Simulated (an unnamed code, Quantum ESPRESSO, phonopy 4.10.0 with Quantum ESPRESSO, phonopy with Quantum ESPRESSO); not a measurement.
**RbSnHBr2 (P4/mmm): converging finite-displacement phonons**

Wanted: convergence of finite-displacement phonons of RbSnHBr2 (P4/mmm).

Method: DFT LDA, plane waves, GBRV ultrasoft pseudopotentials (first level), in Quantum ESPRESSO 7.5.

The structure was built from a prototype and need not be the compound's stable phase.

## 1. The starting structure

It takes space group P4/mmm (No. 123, tetragonal). The conventional cell has a = 5.244 Å, b = 5.244 Å, c = 5.244 Å, α = 90.00°, β = 90.00°, γ = 90.00°. Rb has 8 Br at 3.71 Å and 4 H at 3.71 Å nearest. Sn has 4 Br at 2.62 Å and 2 H at 2.62 Å nearest. Nearest to Br lie 2 Sn at 2.62 Å and 4 H at 3.71 Å and 4 Rb at 3.71 Å. H has 2 Sn at 2.62 Å nearest. Farther neighbours and most contacts between anions are not listed.

## 2. A probe with smearing

A cheap run with smearing and empty bands tells whether the crystal has a gap, which sets the smearing width and the k meshes later on.

This step: DFT LDA, scalar-relativistic, plane waves, PAW; PAW set soft_1 (unnamed code).

input.yaml

```yaml
crystal:
  lattice:
    - [5.24446667, 0.0, 0.0]
    - [0.0, 5.24446667, 0.0]
    - [0.0, 0.0, 5.24446667]
  atoms:
    - { symbol: Rb, position: [0.0, 0.0, 0.0] }
    - { symbol: Sn, position: [0.5, 0.5, 0.5] }
    - { symbol: Br, position: [0.5, 0.0, 0.5] }
    - { symbol: Br, position: [0.0, 0.5, 0.5] }
    - { symbol: H, position: [0.5, 0.5, 0.0] }
kpoints:
  mp_grid: { grid: [4, 4, 4] }
hamiltonian:
  xc: lda
  pseudopotentials: { kind: paw, paw: { folder: soft_1 }, xc_functional: pbe }
scf:
  occupations: { method: gaussian, width: 0.1 }
output:
  forces: true
  stress: true
  eigenvalues: true
```

Launch:

```bash
$ dft run input.yaml --threads 2 --pin off --max-ram 5120MiB --backend cpu --events-out ev --progress --plain --runs-dir out
```

Numbers of over 12 decimals in the logs are rounded to 6 here.

The program printed:

```text
Engine: dft, aarch64-unknown-linux-gnu
Pseudopotentials: kind: paw
Pseudopotential: Rb, paw, valence charge 9, recommended cutoff 420 eV (normal), soft_1/Rb.paw
Pseudopotential: Sn, paw, valence charge 14, recommended cutoff 420 eV (normal), soft_1/Sn.paw
Pseudopotential: Br, paw, valence charge 7, recommended cutoff 420 eV (normal), soft_1/Br.paw
Pseudopotential: H, paw, valence charge 1, recommended cutoff 420 eV (normal), soft_1/H.paw
Functional definition: SPW92
  exchange = slater_x
  correlation = pw_c
Crystal: 5 atoms, lattice volume = 144.246 Å³
Basis set: ecut = 420 eV, 2801 PW (Γ)
Bands: 24, of which v1, the nominal top of the filled ones, is band 19 counted from 1 (18 counted from 0)
Symmetry: 16 space group operations
Space group: P4/mmm (ITA 123), of the structure as read, at distance tolerance 5.2e-5 Å
k-points: 18 of 64
Non-local potential: Rb, projectors of the file, l = 0: 3, l = 1: 2, l = 2: 2
[...]
--- Forces (eV/Å), atoms counted from 1 ---
  atom   1  Rb    -0.00000000     0.00000000     0.00000000
  atom   2  Sn     0.00000000     0.00000000     0.00000000
  atom   3  Br    -0.00000000     0.00000000     0.00000000
  atom   4  Br     0.00000000     0.00000000     0.00000000
  atom   5  H      0.00000000     0.00000000     0.00000000
  max |Σ_I F_I| component: 5.42e-29 eV/Å
--- Stress (GPa, compression-positive) ---
        8.070220       0.000000       0.000000
        0.000000       8.070220       0.000000
        0.000000       0.000000      -5.024944
  P = ⅓ Tr σ = 3.7052 GPa (37.052 kbar)
--- Band table (eV; the first three rows and the last of 18) ---
  k-point 0: bands = [... 15 lower, 1.6088, 1.6818, 1.6818, 4.1298, 7.1879, 7.4029, 8.9599, 9.1698, ... 1 higher]
  k-point 1: bands = [... 15 lower, 1.4833, 1.6424, 1.6424, 3.8520, 7.6194, 8.4230, 9.4292, 9.4292, ... 1 higher]
  k-point 2: bands = [... 15 lower, 1.3663, 1.6048, 1.6048, 3.5177, 8.9313, 9.3408, 9.3408, 9.4821, ... 1 higher]
  k-point 17: bands = [... 15 lower, 1.5544, 2.0705, 2.4406, 5.9707, 6.4598, 6.4598, 8.4239, 8.9719, ... 1 higher]
[key lines of the parts left out:]
SCF converged after 9 iterations
Free energy (F): -14456.054651 eV
Fermi energy:    5.683910 eV
```

Wall time 2.5 s (2 threads of Arm Neoverse V1, shared host); peak memory 0.39 GiB.

Numbers from this step:

| Quantity | Value |
| --- | --- |
| pressure | 3.705 GPa |
| volume per atom | 28.85 Å³ |
| gap on the k-mesh | 0 eV |

No gap opens on this mesh, so smearing is kept; the start stands at 3.7 GPa.

## 3. Relaxing the cell, Quantum ESPRESSO LDA

A level has its own equilibrium cell, which is sought here. Plane waves with GBRV ultrasoft potentials: the basis doesn't move with the atoms and converges with the cutoff.

This step: DFT LDA, plane waves, GBRV ultrasoft pseudopotentials (Quantum ESPRESSO 7.5).

relax.py

```python
import os
import numpy as np
from ase.io import read, write
from ase.calculators.espresso import Espresso, EspressoProfile
from ase.constraints import FixSymmetry
from ase.optimize import BFGS
from ase.filters import FrechetCellFilter

def calculator(label):
    return Espresso(profile=EspressoProfile(command='mpirun -n 2 pw.x -nk 2', pseudo_dir=os.path.abspath('pseudo')), directory=label,
                    pseudopotentials={'Rb': 'Rb.upf', 'Sn': 'Sn.upf', 'Br': 'Br.upf', 'H': 'H.upf'}, kpts=(8, 8, 8),
                    input_data=dict(ecutwfc=54.0, ecutrho=324.0, occupations='smearing', smearing='fd', degauss=0.00735, conv_thr=1e-10,
                                    mixing_beta=0.7, electron_maxstep=200, tprnfor=True, tstress=True))

atoms = read('POSCAR')
atoms.set_constraint(FixSymmetry(atoms, symprec=1e-3))
atoms.calc = calculator('relax')
opt = BFGS(FrechetCellFilter(atoms), trajectory='relax.traj')
if not opt.run(fmax=0.002, steps=80):
    raise RuntimeError('relaxation not converged')
print('cell', atoms.cell.cellpar().round(4), 'volume per atom', round(atoms.get_volume() / len(atoms), 4))
```

POSCAR

```
Rb Sn Br H 
 1.0000000000000000
     5.2444666700000004    0.0000000000000000    0.0000000000000000
     0.0000000000000000    5.2444666700000004    0.0000000000000000
     0.0000000000000000    0.0000000000000000    5.2444666700000004
 Rb  Sn  Br  H  
   1   1   2   1
Direct
  0.0000000000000000  0.0000000000000000  0.0000000000000000
  0.5000000000000000  0.5000000000000000  0.5000000000000000
  0.5000000000000000  0.0000000000000000  0.5000000000000000
  0.0000000000000000  0.5000000000000000  0.5000000000000000
  0.5000000000000000  0.5000000000000000  0.0000000000000000
```

Launch:

```bash
$ python relax.py
```

The program printed:

```text

```

Hardware: 2 MPI ranks.

The run was cut off at its time limit.

No relaxed cell came of it, so the runs below take the starting cell.

## 4. Forces on displaced atoms, k mesh 3×3×3

At the zone centre all cells move alike, so single atoms of the unit cell are moved, by 0.02 Å along the few directions that symmetry leaves unlike. No relaxation ended before, so this is the starting cell.

forces.py

```python
import os
import numpy as np
from ase.io import read, write
from ase.calculators.espresso import Espresso, EspressoProfile
from glob import glob

def calculator(label):
    return Espresso(profile=EspressoProfile(command='mpirun -n 2 pw.x -nk 2', pseudo_dir=os.path.abspath('pseudo')), directory=label,
                    pseudopotentials={'Rb': 'Rb.upf', 'Sn': 'Sn.upf', 'Br': 'Br.upf', 'H': 'H.upf'}, kpts=(3, 3, 3),
                    input_data=dict(ecutwfc=40.0, ecutrho=240.0, occupations='smearing', smearing='fd', degauss=0.00735, conv_thr=1e-10,
                                    mixing_beta=0.7, electron_maxstep=200, tprnfor=True, tstress=False))

forces = []
for name in sorted(glob('POSCAR-*')):
    atoms = read(name, format='vasp')
    atoms.calc = calculator(name.replace('POSCAR', 'disp'))
    forces.append(atoms.get_forces())
    print(name, 'energy', round(atoms.get_potential_energy(), 6), 'eV  largest force', round(float(abs(forces[-1]).max()), 5), 'eV/A', flush=True)
np.save('forces.npy', np.array(forces))
```

POSCAR is that of step 3.

displace.py

```python
import phonopy
from phonopy.interface.calculator import read_crystal_structure, write_supercells_with_displacements

cell, info = read_crystal_structure('POSCAR', interface_mode='vasp')
ph = phonopy.Phonopy(cell, supercell_matrix=[1, 1, 1], primitive_matrix='P')
ph.generate_displacements(distance=0.02)
write_supercells_with_displacements('vasp', ph.supercell, ph.supercells_with_displacements)
ph.save('phonopy_disp.yaml')
print(len(ph.supercells_with_displacements), 'displaced supercells of', len(ph.supercell), 'atoms')
```

Launch:

```bash
$ python displace.py
$ python forces.py
```

The program printed:

```text
POSCAR-001 energy -4171.674237 eV  largest force 0.00688 eV/A
POSCAR-002 energy -4171.673966 eV  largest force 0.14244 eV/A
POSCAR-003 energy -4171.67367 eV  largest force 0.11417 eV/A
POSCAR-004 energy -4171.674794 eV  largest force 0.0764 eV/A
```

The largest force components lie between 0.0069 and 0.14 eV/Å.

## 5. From forces to phonons, k mesh 3×3×3

Forces over shifts give the constants, symmetry fills in the rest, and the drift of the forces is removed so that the acoustic modes vanish at Γ.

phonons.py

```python
import numpy as np
import phonopy

ph = phonopy.load('phonopy_disp.yaml', produce_fc=False, is_nac=False)
f = np.load('forces.npy')
ph.forces = f - f.mean(axis=1, keepdims=True)
ph.produce_force_constants()
ph.symmetrize_force_constants()
ph.run_qpoints([[0, 0, 0]])
print('THz', np.round(ph.qpoints.frequencies[0], 3))
ph.set_irreps([0, 0, 0], degeneracy_tolerance=0.05)
ph.show_irreps()
```

Launch:

```bash
$ python phonons.py
```

The program printed:

```text
THz [-34.325  -0.967  -0.565  -0.545  -0.545  -0.      0.      0.      1.403
   1.614   1.614   6.825   6.825  12.093  12.093]

-------------------------------
  Irreducible representations
-------------------------------
q-point: [0. 0. 0.]
Point group: 4/mmm
Point group at q-point: 4/mmm

Original rotation matrices:

     1         2         3         4         5         6
 --------  --------  --------  --------  --------  --------
  1  0  0  -1  0  0   0 -1  0   0  1  0  -1  0  0   1  0  0
  0  1  0   0 -1  0   1  0  0  -1  0  0   0 -1  0   0  1  0
  0  0  1   0  0 -1   0  0  1   0  0 -1   0  0  1   0  0 -1

     7         8         9        10        11        12
 --------  --------  --------  --------  --------  --------
  0  1  0   0 -1  0   1  0  0  -1  0  0   0 -1  0   0  1  0
 -1  0  0   1  0  0   0 -1  0   0  1  0  -1  0  0   1  0  0
  0  0  1   0  0 -1   0  0 -1   0  0  1   0  0 -1   0  0  1

    13        14        15        16
 --------  --------  --------  --------
 -1  0  0   1  0  0   0  1  0   0 -1  0
  0  1  0   0 -1  0   1  0  0  -1  0  0
  0  0 -1   0  0  1   0  0 -1   0  0  1

Transformation matrix:

 1.000  0.000  0.000
 0.000  1.000  0.000
 0.000  0.000  1.000

Rotation matrices after transformation matrix:

     E         i        C4        S4        C2        sgh
 --------  --------  --------  --------  --------  --------
  1  0  0  -1  0  0   0 -1  0   0  1  0  -1  0  0   1  0  0
  0  1  0   0 -1  0   1  0  0  -1  0  0   0 -1  0   0  1  0
  0  0  1   0  0 -1   0  0  1   0  0 -1   0  0  1   0  0 -1

    C4        S4        C2'       sgv      C2''       sgd
 --------  --------  --------  --------  --------  --------
  0  1  0   0 -1  0   1  0  0  -1  0  0   0 -1  0   0  1  0
 -1  0  0   1  0  0   0 -1  0   0  1  0  -1  0  0   1  0  0
  0  0  1   0  0 -1   0  0 -1   0  0  1   0  0 -1   0  0  1

    C2'       sgv      C2''       sgd
 --------  --------  --------  --------
 -1  0  0   1  0  0   0  1  0   0 -1  0
  0  1  0   0 -1  0   1  0  0  -1  0  0
  0  0 -1   0  0  1   0  0 -1   0  0  1

Character table:

  1 ( -34.325): A2u
    ( 1,   0.0) ( 1, 180.0) ( 1,   0.0) ( 1, 180.0) ( 1,   0.0) ( 1, 180.0)
    ( 1,   0.0) ( 1, 180.0) ( 1, 180.0) ( 1,   0.0) ( 1, 180.0) ( 1,   0.0)
    ( 1, 180.0) ( 1,   0.0) ( 1, 180.0) ( 1,   0.0)

  2 (  -0.967): B2u
    ( 1,   0.0) ( 1, 180.0) ( 1, 180.0) ( 1,   0.0) ( 1,   0.0) ( 1, 180.0)
    ( 1, 180.0) ( 1,   0.0) ( 1, 180.0) ( 1,   0.0) ( 1,   0.0) ( 1, 180.0)
    ( 1, 180.0) ( 1,   0.0) ( 1,   0.0) ( 1, 180.0)

  3 (  -0.565): Not found. Try adjusting tolerance value in IRREPS.
    ( 3,   0.0) ( 3, 180.0) ( 1,   0.0) ( 1, 180.0) ( 1, 180.0) ( 1,   0.0)
    ( 1,   0.0) ( 1, 180.0) ( 1, 180.0) ( 1,   0.0) ( 1, 180.0) ( 1,   0.0)
    ( 1, 180.0) ( 1,   0.0) ( 1, 180.0) ( 1,   0.0)

  6 (  -0.000): Not found. Try adjusting tolerance value in IRREPS.
    ( 3,   0.0) ( 3, 180.0) ( 1,   0.0) ( 1, 180.0) ( 1, 180.0) ( 1,   0.0)
    ( 1,   0.0) ( 1, 180.0) ( 1, 180.0) ( 1,   0.0) ( 1, 180.0) ( 1,   0.0)
    ( 1, 180.0) ( 1,   0.0) ( 1, 180.0) ( 1,   0.0)

  9 (   1.403): A2u
    ( 1,   0.0) ( 1, 180.0) ( 1,   0.0) ( 1, 180.0) ( 1,   0.0) ( 1, 180.0)
    ( 1,   0.0) ( 1, 180.0) ( 1, 180.0) ( 1,   0.0) ( 1, 180.0) ( 1,   0.0)
    ( 1, 180.0) ( 1,   0.0) ( 1, 180.0) ( 1,   0.0)

 10 (   1.614): Eu
    ( 2,   0.0) ( 2, 180.0) ( 0,   0.0) ( 0,   0.0) ( 2, 180.0) ( 2,   0.0)
    ( 0,   0.0) ( 0,   0.0) ( 0,   0.0) ( 0,   0.0) ( 0,   0.0) ( 0,   0.0)
    ( 0,   0.0) ( 0,   0.0) ( 0,   0.0) ( 0,   0.0)

 12 (   6.825): Eu
    ( 2,   0.0) ( 2, 180.0) ( 0,   0.0) ( 0,   0.0) ( 2, 180.0) ( 2,   0.0)
    ( 0,   0.0) ( 0,   0.0) ( 0,   0.0) ( 0,   0.0) ( 0,   0.0) ( 0,   0.0)
    ( 0,   0.0) ( 0,   0.0) ( 0,   0.0) ( 0,   0.0)

 14 (  12.093): Eu
    ( 2,   0.0) ( 2, 180.0) ( 0,   0.0) ( 0,   0.0) ( 2, 180.0) ( 2,   0.0)
    ( 0,   0.0) ( 0,   0.0) ( 0,   0.0) ( 0,   0.0) ( 0,   0.0) ( 0,   0.0)
    ( 0,   0.0) ( 0,   0.0) ( 0,   0.0) ( 0,   0.0)
```

Numbers from this step:

```yaml
highest_optical_zone_centre_mode_no_lo_to_term: 403.4 cm⁻¹
lowest_optical_zone_centre_mode: -1145 cm⁻¹
```

No LO-TO term; unit eigenvectors of the mass-weighted matrix. The modes at Γ (shares of kinetic energy by element, %) (negative means imaginary):

```csv
mode,frequency (cm⁻¹),Rb %,Sn %,Br %,H %
1,-1145.0,0,1,0,99
2,-32.2,0,0,100,0
3,-18.8,4,44,52,1
4,-18.2,72,18,10,1
5,-18.2,72,18,10,1
6,0.0,23,33,44,0
7,0.0,23,33,44,0
8,0.0,23,33,44,0
9,46.8,73,22,5,0
10,53.8,5,13,82,0
11,53.8,5,13,82,0
12,227.7,0,34,64,2
13,227.7,0,34,64,2
14,403.4,0,3,0,96
15,403.4,0,3,0,96
```

Displacements in mode 1 (-1145.0 cm⁻¹), the largest set to 1:
```
Rb1  0.00  0.00  0.00
Sn2  0.00  0.00 -0.01
Br3  0.00  0.00  0.00
Br4  0.00  0.00  0.00
H5   0.00  0.00  1.00
```

Displacements in mode 12 (227.7 cm⁻¹), the largest set to 1:
```
Rb1  0.00 -0.01  0.00
Sn2  0.00 -0.35  0.00
Br3  0.00  0.59  0.00
Br4  0.00 -0.04  0.00
H5   0.00 -1.00  0.00
```

The lowest optical mode at Γ is imaginary, 1145i cm⁻¹.

## 6. Forces on displaced atoms, k mesh 4×4×4

Forces are sums over the zone, so the k mesh is scanned at a fixed cell. No relaxation ended before, so this is the starting cell.

Edit forces.py of step 4 so:

```diff
@@ -8,3 +8,3 @@
     return Espresso(profile=EspressoProfile(command='mpirun -n 2 pw.x -nk 2', pseudo_dir=os.path.abspath('pseudo')), directory=label,
-                    pseudopotentials={'Rb': 'Rb.upf', 'Sn': 'Sn.upf', 'Br': 'Br.upf', 'H': 'H.upf'}, kpts=(3, 3, 3),
+                    pseudopotentials={'Rb': 'Rb.upf', 'Sn': 'Sn.upf', 'Br': 'Br.upf', 'H': 'H.upf'}, kpts=(4, 4, 4),
                     input_data=dict(ecutwfc=40.0, ecutrho=240.0, occupations='smearing', smearing='fd', degauss=0.00735, conv_thr=1e-10,
```

POSCAR is that of step 4.

displace.py is that of step 4.

Launch:

```bash
$ python displace.py
$ python forces.py
```

The program printed:

```text
POSCAR-001 energy -4171.436493 eV  largest force 0.00678 eV/A
POSCAR-002 energy -4171.436291 eV  largest force 0.11442 eV/A
POSCAR-003 energy -4171.436153 eV  largest force 0.09462 eV/A
POSCAR-004 energy -4171.436907 eV  largest force 0.04945 eV/A
```

The largest force components lie between 0.0068 and 0.11 eV/Å.

## 7. Force constants by phonopy, k mesh 4×4×4

phonons.py is that of step 5.

Launch:

```bash
$ python phonons.py
```

The program printed:

```text
THz [-29.236  -2.527  -2.182  -1.143  -1.143  -0.     -0.      0.      0.536
   0.536   1.349   6.261   6.261  12.827  12.827]

-------------------------------
  Irreducible representations
-------------------------------
q-point: [0. 0. 0.]
Point group: 4/mmm
Point group at q-point: 4/mmm

Original rotation matrices:

     1         2         3         4         5         6
 --------  --------  --------  --------  --------  --------
  1  0  0  -1  0  0   0 -1  0   0  1  0  -1  0  0   1  0  0
  0  1  0   0 -1  0   1  0  0  -1  0  0   0 -1  0   0  1  0
  0  0  1   0  0 -1   0  0  1   0  0 -1   0  0  1   0  0 -1

     7         8         9        10        11        12
 --------  --------  --------  --------  --------  --------
[...]
13        14        15        16
 --------  --------  --------  --------
 -1  0  0   1  0  0   0  1  0   0 -1  0
  0  1  0   0 -1  0   1  0  0  -1  0  0
  0  0 -1   0  0  1   0  0 -1   0  0  1

Transformation matrix:

 1.000  0.000  0.000
 0.000  1.000  0.000
 0.000  0.000  1.000

Rotation matrices after transformation matrix:

[...]
0  0  1   0  0 -1   0  0 -1   0  0  1   0  0 -1   0  0  1

    C2'       sgv      C2''       sgd
 --------  --------  --------  --------
 -1  0  0   1  0  0   0  1  0   0 -1  0
  0  1  0   0 -1  0   1  0  0  -1  0  0
  0  0 -1   0  0  1   0  0 -1   0  0  1

Character table:

  1 ( -29.236): A2u
    ( 1,   0.0) ( 1, 180.0) ( 1,   0.0) ( 1, 180.0) ( 1,   0.0) ( 1, 180.0)
    ( 1,   0.0) ( 1, 180.0) ( 1, 180.0) ( 1,   0.0) ( 1, 180.0) ( 1,   0.0)
    ( 1, 180.0) ( 1,   0.0) ( 1, 180.0) ( 1,   0.0)

  2 (  -2.527): A2u
    ( 1,   0.0) ( 1, 180.0) ( 1,   0.0) ( 1, 180.0) ( 1,   0.0) ( 1, 180.0)
[...]
( 1, 180.0) ( 1,   0.0) ( 1, 180.0) ( 1,   0.0)

  3 (  -2.182): B2u
[...]
( 1, 180.0) ( 1,   0.0) ( 1,   0.0) ( 1, 180.0)

  4 (  -1.143): Eu
[...]
6 (  -0.000): Not found. Try adjusting tolerance value in IRREPS.
[...]
9 (   0.536): Eu
[...]
11 (   1.349): A2u
[...]
12 (   6.261): Eu
[...]
( 0,   0.0) ( 0,   0.0) ( 0,   0.0) ( 0,   0.0)

 14 (  12.827): Eu
    ( 2,   0.0) ( 2, 180.0) ( 0,   0.0) ( 0,   0.0) ( 2, 180.0) ( 2,   0.0)
    ( 0,   0.0) ( 0,   0.0) ( 0,   0.0) ( 0,   0.0) ( 0,   0.0) ( 0,   0.0)
    ( 0,   0.0) ( 0,   0.0) ( 0,   0.0) ( 0,   0.0)
```

The highest optical mode goes from 403 cm⁻¹ in the first run to 428 cm⁻¹ in the same cell.

## 8. Side by side: Quantum ESPRESSO LDA GBRV ultrasoft 40, k 3x3x3 and Quantum ESPRESSO LDA GBRV ultrasoft 40, k 4x4x4

Modes are matched by rank at each shared wavevector, so modes of unlike symmetry can be paired where their order differs.

Numbers from this step:

```
root-mean-square difference : 57.26 cm⁻¹
largest difference          : 169.8 cm⁻¹
```

Mode numbers are those of the first run; the acoustic modes at Γ are left out. Frequencies side by side, by row:

```csv
q (reciprocal lattice),mode,"Quantum ESPRESSO LDA GBRV ultrasoft 40, k 3x3x3 (cm⁻¹)","Quantum ESPRESSO LDA GBRV ultrasoft 40, k 4x4x4 (cm⁻¹)"
0 0 0,1,-1145,-975.2
0 0 0,2,-32.24,-84.28
0 0 0,3,-18.83,-72.79
0 0 0,4,-18.17,-38.12
0 0 0,5,-18.17,-38.12
0 0 0,9,46.8,17.88
0 0 0,10,53.84,17.88
0 0 0,11,53.84,45.01
0 0 0,12,227.7,208.9
0 0 0,13,227.7,208.9
0 0 0,14,403.4,427.9
0 0 0,15,403.4,427.9
```

The largest difference on the solved modes is 169.8 cm⁻¹, 15 % of the first level's largest frequency in size, between 1145i and 975i cm⁻¹ as paired by rank.

## 9. Forces on displaced atoms, k mesh 6×6×6

No relaxation ended before, so this is the starting cell.

Edit forces.py of step 6 so:

```diff
@@ -8,3 +8,3 @@
     return Espresso(profile=EspressoProfile(command='mpirun -n 2 pw.x -nk 2', pseudo_dir=os.path.abspath('pseudo')), directory=label,
-                    pseudopotentials={'Rb': 'Rb.upf', 'Sn': 'Sn.upf', 'Br': 'Br.upf', 'H': 'H.upf'}, kpts=(4, 4, 4),
+                    pseudopotentials={'Rb': 'Rb.upf', 'Sn': 'Sn.upf', 'Br': 'Br.upf', 'H': 'H.upf'}, kpts=(6, 6, 6),
                     input_data=dict(ecutwfc=40.0, ecutrho=240.0, occupations='smearing', smearing='fd', degauss=0.00735, conv_thr=1e-10,
```

POSCAR is that of step 6.

displace.py is that of step 6.

Launch:

```bash
$ python displace.py
$ python forces.py
```

The program printed:

```text
POSCAR-001 energy -4171.526474 eV  largest force 0.00666 eV/A
POSCAR-002 energy -4171.526192 eV  largest force 0.12226 eV/A
POSCAR-003 energy -4171.526064 eV  largest force 0.10126 eV/A
POSCAR-004 energy -4171.526857 eV  largest force 0.04638 eV/A
```

The largest force components lie between 0.0067 and 0.12 eV/Å.

[end of part 1 of 2]

[Host names and launcher messages were left out of these logs when they were recorded.]

[Logs are printed without paths, hosts, clocks, repeated set-up lines and the standing remarks that a program may print on its own settings, such as how far it seeks lower states.]

[Hosts, paths, dates, database ids (printed as entryN), source tags and the programs' standing remarks are cut or masked in the printed files.]
